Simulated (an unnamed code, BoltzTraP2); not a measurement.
**Strain and the band edges of RbLiH2 (invented, alpha-NaFeO2 type)**

Aim: how do the band edges of RbLiH2 (invented, alpha-NaFeO2 type) move and split under small strains? The cell was relaxed beforehand at this level; its volume lies 2.1 % under that of the starting entry.

Program: the unnamed code. Level of theory: DFT PBEsol, scalar-relativistic, plane waves, PAW. Results are calculated unless marked as measured.

## 1. The starting structure

The structure is trigonal, space group R-3m (No. 166). The conventional cell has a = 3.503 Å, b = 3.503 Å, c = 18.110 Å, α = 90.00°, β = 90.00°, γ = 120.00°. Nearest to Li lie 6 H at 2.31 Å. Nearest to Rb lie 6 H at 2.78 Å. H has 3 Li at 2.31 Å and 3 Rb at 2.78 Å nearest. Farther neighbours are not listed.

## 2. Tighter thresholds

The runs that follow take small differences, which need a base closer to rest than an ordinary relaxation gives.

Contents of input.yaml:

```yaml
crystal:
  lattice:
    - [1.7514397948, 1.0111944086, 6.036774417]
    - [-1.7514397948, 1.0111944086, 6.036774417]
    - [0.0, -2.0223883025, 6.0367745032]
  atoms:
    - { symbol: Li, position: [1.0, 0.0, 0.0] }
    - { symbol: Rb, position: [0.5, 0.5, 0.5] }
    - { symbol: H, position: [0.2721795053, 0.2721795053, 0.2721795053] }
    - { symbol: H, position: [0.7278204947, 0.7278204947, 0.7278204947] }
kpoints:
  mp_grid: { grid: [9, 9, 9] }
hamiltonian:
  xc: pbesol
scf:
  occupations: { method: fixed }
output:
  forces: true
  stress: true
  eigenvalues: true
relax:
  adjacent_minimum: "off"
  f_tol: 0.001
  max_steps: 60
  cell: { stress_tol: 0.01 }
```

Command:

```
> dft run input.yaml --threads 2 --pin off --max-ram 5120MiB --backend cpu --events-out ev --progress --plain --runs-dir out
```

Numbers of over 12 decimals in the logs are rounded to 6 here.

What it wrote:

```text
[...]
cell:  # Å, volume = 64.1484 Å³
    - [1.751440, 1.011194, 6.036774]
    - [-1.751440, 1.011194, 6.036774]
    - [0.0, -2.022388, 6.036775]
  atoms:
    - { symbol: Li, position: [1.000000, 5.551115123125783e-17, 0.0] }
    - { symbol: Rb, position: [0.5, 0.5, 0.5] }
    - { symbol: H, position: [0.2721795053, 0.2721795053, 0.272180] }
    - { symbol: H, position: [0.7278204947, 0.7278204947, 0.7278204947] }
[key lines of the parts left out:]
SCF converged after 6 iterations
Free energy (F): -3451.715611 eV
Fermi energy:    2.654066 eV
P = ⅓ Tr σ = -0.0047 GPa (-0.047 kbar)
```

It took 1.5 s on 2 threads of AMD EPYC 9R45, shared host; peak memory 0.42 GiB.

Little changed from the start: no atom moved by 0.005 Å and no cell edge by 0.1 %.

This step gave:

```
free energy                         : -3451.7156 eV
pressure                            : -0.004723 GPa
energy per atom                     : -862.9289 eV
volume per atom                     : 16.04 Å³
VBM k                               : 0.1111, 0.1111, -0.4444
CBM k                               : 0, 0, 0
gap on the ground-state mesh        : 2.504 eV
direct gap on the ground-state mesh : 2.668 eV
```

## 3. Effective masses

The curvature is taken from levels at small steps around each extremum, in 13 directions and at two step lengths.

input.yaml, the sections that differ from step 2:

```yaml
scf:
  occupations: { method: gaussian, width: 0.01 }
  n_extra_bands: 10
output:
  eigenvalues: true
  eigenstates:
    kpoints:
      - [0.0, -0.5, -0.5]
      - [0.002230002, -0.502230002, -0.5]
      - [0.001287493, -0.498712507, -0.502574985]
      - [0.00768626, -0.49231374, -0.49231374]
      - [0.002487245, -0.500666455, -0.501820789]
      - [0.000666455, -0.502487245, -0.498179211]
      - [0.007011856, -0.496141843, -0.494564993]
      - [-0.003858157, -0.507011856, -0.505435007]
      [... 257 more points cut here ...]
checkpoint:
  read: start.run
  write: ck
  compress: false
  write_wavefunctions: false
  write_every: 100000
# crystal, kpoints, hamiltonian: as in step 2
# relax: removed
```

What it wrote:

```text
Warning: checkpoint.read: basis.xc_grid differs: saved 2, current 1 (points along each axis for each point of the dense box; where the key is left out runs that use forces, runs that use the stress, dielectric runs by a finite field, finite-displacement phonons, runs of phonons.displacement_patterns under a GGA or a meta-GGA, phonons by method: dfpt, dielectric runs by the response, runs on support functions, runs on [...]
[...]
--- Band table (eV; the first three rows and the last of 85) ---
  k-point 0: bands = [... 3 lower, -7.4725, -7.4725, -0.7794, 2.1946, 5.1578, 9.6137, 9.6137, 11.6650, ... 6 higher]
  k-point 1: bands = [... 3 lower, -7.7045, -7.5179, -0.5789, 2.1799, 5.5503, 8.7786, 9.9687, 11.2930, ... 6 higher]
  k-point 2: bands = [... 3 lower, -8.0771, -7.6301, -0.0704, 2.1693, 6.3049, 7.8344, 9.6404, 10.6999, ... 6 higher]
  k-point 84: bands = [... 3 lower, -7.7040, -7.5181, 0.2357, 0.9404, 6.5771, 8.7552, 9.9134, 9.9240, ... 6 higher]
[key lines of the parts left out:]
SCF converged after 3 iterations
Free energy (F): -3451.715623 eV
Fermi energy:    3.905971 eV
```

Run time: 1.9 s. Hardware: 2 threads; peak memory 0.45 GiB; 3.6 s of CPU time.

This step gave:

* gap: 2.478 eV
* least direct gap at the extrema: 2.619 eV

Principal masses from central differences at 0.008 and 0.03 1/Å; none where several bands meet, where no mass tensor could be fitted or where the gap at the point is too small for a parabola. Band extrema:

| band | point | k1 | k2 | k3 | valleys in the zone | degeneracy | E - E_VBM (eV) | direct gap there (eV) | m1 (m_e) | m2 (m_e) | m3 (m_e) | DOS mass of one valley (m_e) | conductivity mass (m_e) | non-parabolicity (1/eV) |
| --- | --- | --- | --- | --- | --- | --- | --- | --- | --- | --- | --- | --- | --- | --- |
| conduction | F | 0 | -0.5 | -0.5 | 3 | 1 | 2.478 | 3.373 | 0.398 | 0.478 | 4.62 | 0.958 | 0.622 | - |
| conduction | Γ | 0 | 0 | 0 | 1 | 1 | 2.493 | 2.963 | 0.349 | 0.502 | 0.502 | 0.445 | 0.438 | - |
| conduction | L | 0 | 0 | -0.5 | 3 | 1 | 2.619 | 2.619 | - | - | - | - | - | - |
| valence | L | 0 | 0 | -0.5 | 3 | 1 | 0 | 2.619 | - | - | - | - | - | - |
| valence | (0.05,0.05,0.53) | 0.0524 | 0.0524 | -0.4715 | 6 | 1 | -3.00e-4 | 2.623 | 0.35 | 2.28 | 7.25 | 1.8 | 0.873 | - |

The refined gap is 2.478 eV, 26 meV under the value on the ground-state mesh, which misses an extremum.

## 4. Strained cell: uniform, +0.5 %

Uniform scaling of the cell gives the volume potentials and the stiffness against it.

The cell differs from the one that the last finished run ended in (a 6.367 → 6.398 Å, b 6.367 → 6.398 Å, c 6.367 → 6.398 Å).

Contents of input.yaml:

```yaml
crystal:
  lattice:
    - [1.7601969938, 1.0162503806, 6.0669582891]
    - [-1.7601969938, 1.0162503806, 6.0669582891]
    - [0.0, -2.032500244, 6.0669583757]
  atoms:
    - { symbol: Li, position: [1.0, 0.0, 0.0] }
    - { symbol: Rb, position: [0.5, 0.5, 0.5] }
    - { symbol: H, position: [0.2721795053, 0.2721795053, 0.2721795053] }
    - { symbol: H, position: [0.7278204947, 0.7278204947, 0.7278204947] }
kpoints:
  mp_grid: { grid: [6, 6, 6] }
hamiltonian:
  xc: pbesol
scf:
  occupations: { method: gaussian, width: 0.01 }
  n_extra_bands: 7
output:
  forces: true
  stress: true
  eigenvalues: true
  eigenstates:
    kpoints:
      - [0.0, 0.5, 0.5]
      - [0.5, 0.0, 0.5]
      - [0.5, 0.5, 0.0]
      - [0.0, 0.0, 0.0]
      - [0.0, 0.0, 0.5]
      - [0.0, 0.5, 0.0]
      - [0.5, 0.0, 0.0]
      - [0.0, 0.0, 0.5]
      - [0.0, 0.5, 0.0]
      - [0.5, 0.0, 0.0]
  write_potential: true
  volumetric_format: npy
relax:
  adjacent_minimum: "off"
  f_tol: 0.002
  max_steps: 30
```

What it wrote:

```text
[...]
--- Relaxed structure (3 steps of the walk, 2 accepted, 0 SCFs on fresh bases) ---
  F+E_penalty+E_count = -3451.71469699 eV   max|allowed force component| = 1.058e-5 eV/Å
  atoms:
    - { symbol: Li, position: [1.0, 5.551115123125783e-17, 0.0] }
    - { symbol: Rb, position: [0.5, 0.5, 0.500000] }
    - { symbol: H, position: [0.271904, 0.271904, 0.271904] }
    - { symbol: H, position: [0.728096, 0.728096, 0.728096] }
[key lines of the parts left out:]
SCF converged after 5 iterations
Free energy (F): -3451.714697 eV
Fermi energy:    3.802518 eV
P = ⅓ Tr σ = -0.2701 GPa (-2.701 kbar)
```

The job ended after 1.2 s (2 threads; peak memory 0.4 GiB).

Step by step:

```csv
step,energy less that of the first step (eV),largest force component (eV/Å)
1,0.0000,0.0134
2,0.0000,0.0144
3,-0.0001,0.0000
```

Relaxation step 2 was tried and not accepted.

Forces are held to the 12 operations that the run works with; a distortion that breaks them can't arise in this run.

The relaxed structure:

```xyz
4
Lattice="1.7602 1.0163 6.0670 -1.7602 1.0163 6.0670 0.0000 -2.0325 6.0670" Properties=species:S:1:pos:R:3 pbc="T T T"
Li    1.7602    1.0163    6.0670
Rb    0.0000    0.0000    9.1004
H     0.0000    0.0000    4.9489
H     0.0000    0.0000   13.2520
```

From the run's Fermi level; bands 1 to 7 are filled. Levels at the listed points:

```csv
k1,k2,k3,band 5 (eV),band 6 (eV),band 7 (eV),band 8 (eV),band 9 (eV),band 10 (eV)
0,0.5,0.5,-11.73,-2.26,-2.118,1.247,3.563,4.178
0.5,0,0.5,-11.73,-2.26,-2.118,1.247,3.563,4.178
0.5,0.5,0,-11.73,-2.26,-2.118,1.247,3.563,4.178
0,0,0,-11.39,-4.644,-1.722,1.247,5.698,5.698
0,0,0.5,-11.72,-2.942,-1.247,1.396,2.744,3.866
0,0.5,0,-11.72,-2.942,-1.247,1.396,2.744,3.866
0.5,0,0,-11.72,-2.942,-1.247,1.396,2.744,3.866
0,0,0.5,-11.72,-2.942,-1.247,1.396,2.744,3.866
0,0.5,0,-11.72,-2.942,-1.247,1.396,2.744,3.866
0.5,0,0,-11.72,-2.942,-1.247,1.396,2.744,3.866
```

The pressure is -0.27 GPa.

## 5. Strained cell: uniform, -0.5 %

The opposite sign, so that central differences cancel the even orders.

The cell differs from the one that the last finished run ended in (a 6.398 → 6.335 Å, b 6.398 → 6.335 Å, c 6.398 → 6.335 Å).

Edit input.yaml of step 4 so:

```diff
@@ -2,5 +2,5 @@
   lattice:
-    - [1.7601969938, 1.0162503806, 6.0669582891]
-    - [-1.7601969938, 1.0162503806, 6.0669582891]
-    - [0.0, -2.032500244, 6.0669583757]
+    - [1.7426825959, 1.0061384365, 6.0065905449]
+    - [-1.7426825959, 1.0061384365, 6.0065905449]
+    - [0.0, -2.012276361, 6.0065906307]
   atoms:
```

What it wrote:

```text
[...]
Crystal: 4 atoms, lattice volume = 63.191 Å³
Basis set: ecut = 420 eV, 1239 PW (Γ), FFT grids on a1−a2, a2, −a2+a3, exchange–correlation on 48×90×48 points (8 copies of the dense FFT grid, shifted against one another)
Bands: 14, of which v1, the nominal top of the filled ones, is band 7 counted from 1 (6 counted from 0)
Symmetry: 12 space group operations
[...]
--- Relaxed structure (3 steps of the walk, 2 accepted, 0 SCFs on fresh bases) ---
  F+E_penalty+E_count = -3451.71473326 eV   max|allowed force component| = 3.146e-5 eV/Å
  atoms:
    - { symbol: Li, position: [1.0, 0.0, 0.0] }
    - { symbol: Rb, position: [0.500000, 0.500000, 0.500000] }
    - { symbol: H, position: [0.272463, 0.272463, 0.272463] }
    - { symbol: H, position: [0.727537, 0.727537, 0.727537] }
[key lines of the parts left out:]
SCF converged after 5 iterations
Free energy (F): -3451.714733 eV
Fermi energy:    4.006234 eV
P = ⅓ Tr σ = 0.2775 GPa (2.775 kbar)
```

Run time: 1.2 s. Hardware: 2 threads; peak memory 0.39 GiB; 2.2 s of CPU time.

Relaxation path:

```csv
step,energy less that of the first step (eV),largest force component (eV/Å)
1,0.0000,0.0142
2,0.0000,0.0165
3,-0.0001,0.0000
```

Relaxation step 2 was tried and not accepted.

The run keeps the 12 symmetry operations that it works with, so distortions that break them were not tested.

Final coordinates:

```
Li Rb H
1.0
     1.74268    1.00614    6.00659
    -1.74268    1.00614    6.00659
     0.00000   -2.01228    6.00659
Li Rb H
1 1 2
Direct
  0.00000 0.00000 0.00000
  0.50000 0.50000 0.50000
  0.27246 0.27246 0.27246
  0.72754 0.72754 0.72754
```

From the run's Fermi level; bands 1 to 7 are filled. Levels at the listed points:

| k1 | k2 | k3 | band 5 (eV) | band 6 (eV) | band 7 (eV) | band 8 (eV) | band 9 (eV) | band 10 (eV) |
| --- | --- | --- | --- | --- | --- | --- | --- | --- |
| 0 | 0.5 | 0.5 | -11.74 | -2.293 | -2.151 | 1.23 | 3.65 | 4.195 |
| 0.5 | 0 | 0.5 | -11.74 | -2.293 | -2.151 | 1.23 | 3.65 | 4.195 |
| 0.5 | 0.5 | 0 | -11.74 | -2.293 | -2.151 | 1.23 | 3.65 | 4.195 |
| 0 | 0 | 0 | -11.36 | -4.722 | -1.694 | 1.262 | 5.722 | 5.722 |
| 0 | 0 | 0.5 | -11.73 | -3.007 | -1.23 | 1.363 | 2.722 | 3.97 |
| 0 | 0.5 | 0 | -11.73 | -3.007 | -1.23 | 1.363 | 2.722 | 3.97 |
| 0.5 | 0 | 0 | -11.73 | -3.007 | -1.23 | 1.363 | 2.722 | 3.97 |
| 0 | 0 | 0.5 | -11.73 | -3.007 | -1.23 | 1.363 | 2.722 | 3.97 |
| 0 | 0.5 | 0 | -11.73 | -3.007 | -1.23 | 1.363 | 2.722 | 3.97 |
| 0.5 | 0 | 0 | -11.73 | -3.007 | -1.23 | 1.363 | 2.722 | 3.97 |

The pressure is 0.28 GPa.

First to last step the energy falls by 0.000 eV; the largest move, 0.005 Å, is that of H4 and 1 other atom alike.

## 6. Strained cell: along x, +0.5 %

A stretch along x gives the potentials and stresses for that axis.

Edit input.yaml of step 5 so:

```diff
@@ -2,5 +2,5 @@
   lattice:
-    - [1.7426825959, 1.0061384365, 6.0065905449]
-    - [-1.7426825959, 1.0061384365, 6.0065905449]
-    - [0.0, -2.012276361, 6.0065906307]
+    - [1.7601969938, 1.0111944086, 6.036774417]
+    - [-1.7601969938, 1.0111944086, 6.036774417]
+    - [0.0, -2.0223883025, 6.0367745032]
   atoms:
```

What it wrote:

```text
[...]
Crystal: 4 atoms, lattice volume = 64.469 Å³
Basis set: ecut = 420 eV, 1249 PW (Γ), FFT grids on a1−a2, a2, −a2+a3, exchange–correlation on 48×90×48 points (8 copies of the dense FFT grid, shifted against one another)
Bands: 14, of which v1, the nominal top of the filled ones, is band 7 counted from 1 (6 counted from 0)
Symmetry: 4 space group operations
[...]
--- Relaxed structure (4 steps of the walk, 4 accepted, 0 SCFs on fresh bases) ---
  F+E_penalty+E_count = -3451.71541895 eV   max|allowed force component| = 6.318e-5 eV/Å
  atoms:
    - { symbol: Li, position: [1.0, 0.0, 5.551115123125783e-17] }
    - { symbol: Rb, position: [0.5, 0.5, 0.5] }
    - { symbol: H, position: [0.270780, 0.270780, 0.274841] }
    - { symbol: H, position: [0.729220, 0.729220, 0.725159] }
[key lines of the parts left out:]
SCF converged after 4 iterations
Free energy (F): -3451.715419 eV
Fermi energy:    3.876763 eV
P = ⅓ Tr σ = -0.0864 GPa (-0.864 kbar)
```

Run time: 2.4 s. Hardware: 2 threads; peak memory 0.42 GiB; 4.6 s of CPU time.

The steps of the relaxation:

| step | energy less that of the first step (eV) | largest force component (eV/Å) |
| --- | --- | --- |
| 1 | 0.0000 | 0.0087 |
| 2 | -0.0001 | 0.0025 |
| 3 | -0.0001 | 0.0024 |
| 4 | -0.0001 | 0.0001 |

The run keeps the 4 symmetry operations that it works with, so distortions that break them were not tested.

Final coordinates:

```
Li Rb H
1.0
     1.76020    1.01119    6.03677
    -1.76020    1.01119    6.03677
     0.00000   -2.02239    6.03677
Li Rb H
1 1 2
Direct
  0.00000 0.00000 0.00000
  0.50000 0.50000 0.50000
  0.27078 0.27078 0.27484
  0.72922 0.72922 0.72516
```

From the run's Fermi level; bands 1 to 7 are filled. Levels at the listed points:

| k1 | k2 | k3 | band 5 (eV) | band 6 (eV) | band 7 (eV) | band 8 (eV) | band 9 (eV) | band 10 (eV) |
| --- | --- | --- | --- | --- | --- | --- | --- | --- |
| 0 | 0.5 | 0.5 | -11.74 | -2.281 | -2.146 | 1.239 | 3.572 | 4.184 |
| 0.5 | 0 | 0.5 | -11.74 | -2.281 | -2.146 | 1.239 | 3.572 | 4.184 |
| 0.5 | 0.5 | 0 | -11.73 | -2.28 | -2.119 | 1.227 | 3.614 | 4.189 |
| 0 | 0 | 0 | -11.38 | -4.678 | -1.71 | 1.251 | 5.658 | 5.74 |
| 0 | 0 | 0.5 | -11.73 | -2.973 | -1.227 | 1.384 | 2.74 | 3.877 |
| 0 | 0.5 | 0 | -11.73 | -2.975 | -1.261 | 1.378 | 2.737 | 3.902 |
| 0.5 | 0 | 0 | -11.73 | -2.975 | -1.261 | 1.378 | 2.737 | 3.902 |
| 0 | 0 | 0.5 | -11.73 | -2.973 | -1.227 | 1.384 | 2.74 | 3.877 |
| 0 | 0.5 | 0 | -11.73 | -2.975 | -1.261 | 1.378 | 2.737 | 3.902 |
| 0.5 | 0 | 0 | -11.73 | -2.975 | -1.261 | 1.378 | 2.737 | 3.902 |

First to last step the energy falls by 0.000 eV; the largest move, 0.008 Å, is that of H3 and 1 other atom alike.

## 7. Strained cell: along x, -0.5 %

The opposite sign, so that central differences cancel the even orders.

Edit input.yaml of step 6 so:

```diff
@@ -2,4 +2,4 @@
   lattice:
-    - [1.7601969938, 1.0111944086, 6.036774417]
-    - [-1.7601969938, 1.0111944086, 6.036774417]
+    - [1.7426825959, 1.0111944086, 6.036774417]
+    - [-1.7426825959, 1.0111944086, 6.036774417]
     - [0.0, -2.0223883025, 6.0367745032]
```

What it wrote:

```text
[...]
Crystal: 4 atoms, lattice volume = 63.828 Å³
Basis set: ecut = 420 eV, 1245 PW (Γ), FFT grids on a1−a2, a2, −a2+a3, exchange–correlation on 48×90×48 points (8 copies of the dense FFT grid, shifted against one another)
Bands: 14, of which v1, the nominal top of the filled ones, is band 7 counted from 1 (6 counted from 0)
Symmetry: 4 space group operations
[...]
--- Relaxed structure (4 steps of the walk, 4 accepted, 0 SCFs on fresh bases) ---
  F+E_penalty+E_count = -3451.71543626 eV   max|allowed force component| = 1.206e-5 eV/Å
  atoms:
    - { symbol: Li, position: [1.0, 0.0, 5.551115123125783e-17] }
    - { symbol: Rb, position: [0.5, 0.5, 0.5] }
    - { symbol: H, position: [0.273536, 0.273536, 0.269616] }
    - { symbol: H, position: [0.726464, 0.726464, 0.730384] }
[key lines of the parts left out:]
SCF converged after 4 iterations
Free energy (F): -3451.715436 eV
Fermi energy:    3.941528 eV
P = ⅓ Tr σ = 0.0804 GPa (0.804 kbar)
```

The job ended after 2.4 s (2 threads; peak memory 0.43 GiB).

The steps of the relaxation:

```
step  energy less that of the first step (eV)  largest force component (eV/Å)
   1                                   0.0000                          0.0087
   2                                  -0.0001                          0.0028
   3                                  -0.0001                          0.0022
   4                                  -0.0001                          0.0000
```

The run keeps the 4 symmetry operations that it works with, so distortions that break them were not tested.

Final coordinates:

```xyz
4
Lattice="1.7427 1.0112 6.0368 -1.7427 1.0112 6.0368 0.0000 -2.0224 6.0368" Properties=species:S:1:pos:R:3 pbc="T T T"
Li    1.7427    1.0112    6.0368
Rb    0.0000    0.0000    9.0552
H     0.0000    0.0079    4.9302
H     0.0000   -0.0079   13.1802
```

From the run's Fermi level; bands 1 to 7 are filled. Levels at the listed points:

```
 k1   k2   k3  band 5 (eV)  band 6 (eV)  band 7 (eV)  band 8 (eV)  band 9 (eV)  band 10 (eV)
  0  0.5  0.5       -11.74       -2.283       -2.134        1.228        3.629         4.178
0.5    0  0.5       -11.74       -2.283       -2.134        1.228        3.629         4.178
0.5  0.5    0       -11.74       -2.284       -2.161         1.24        3.587         4.172
  0    0    0       -11.37       -4.699       -1.718        1.246        5.668         5.752
  0    0  0.5       -11.74       -2.988       -1.261        1.365        2.716         3.946
  0  0.5    0       -11.74       -2.984       -1.228         1.37        2.719         3.922
0.5    0    0       -11.74       -2.984       -1.228         1.37        2.719         3.922
  0    0  0.5       -11.74       -2.988       -1.261        1.365        2.716         3.946
  0  0.5    0       -11.74       -2.984       -1.228         1.37        2.719         3.922
0.5    0    0       -11.74       -2.984       -1.228         1.37        2.719         3.922
```

From the first step to the last the energy fell by 0.000 eV, and the largest move was 0.008 Å (H4 and 1 other atom alike).

(Continued in part 2 of 2.)

[Launcher and loader lines and one remark on files are left out of these logs.]

[Logs are printed without paths, hosts, clocks, repeated set-up lines and the standing remarks that a program may print on its own settings, such as how far it seeks lower states.]

[Hosts, paths, dates, database ids (printed as entryN), source tags and the programs' standing remarks are cut or masked in the printed files.]
